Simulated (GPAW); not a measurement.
Computed results, one entry a study.

```
! title: MgBr2 (1T monolayer): G0W0 with GPAW, start to end
! method: DFT, PBE, plane waves, PAW (and 1 further level or step)
! program: GPAW 26.7.0
! settings of one run: cutoff 550 eV, GPAW PAW setups 1.2.1 data release, 9×9×1 k-mesh
! cost: 5 runs, 6.2 min in all on 4 MPI ranks of Arm Neoverse V1, shared host (the runs of this entry)
! notes: Values taken over the cell’s volume include its vacuum. The start is a generated structure, not a measured one. Limits: no spin-orbit coupling. Bands and cutoff are finite, so the gap is not at the basis limit. The miss can reach some tenths of an eV and take either sign; the mesh is an error of its own.
! PBE gap: 4.77 eV, direct
! G0W0 gap on the mesh: 7.43 eV
! GW settings: 9×9×1 mesh, 138 bands, screening to 48 eV, full frequency, Hilbert transform
! known limits: not at the basis limit; no spin-orbit coupling
CELL_PARAMETERS angstrom
3.88303 0.00000 0.00000
-1.94152 3.36281 0.00000
0.00000 0.00000 14.00000
ATOMIC_POSITIONS crystal
Mg 0.00000 0.00000 0.50000
Br 0.33333 0.66667 0.60777
Br 0.66667 0.33333 0.39223
```

[Paths, hosts, dates, memory and timing lines, banners, echoed tables and standing remarks are left out of the program output.]

[Logs are printed without paths, hosts, clocks, repeated set-up lines and the standing remarks that a program may print on its own settings, such as how far it seeks lower states.]

[Runs of the session that timed out or met a known fault of the program may be left out.]

[Hosts, paths, dates, database ids (printed as entryN), source tags and the programs' standing remarks are cut or masked in the printed files.]
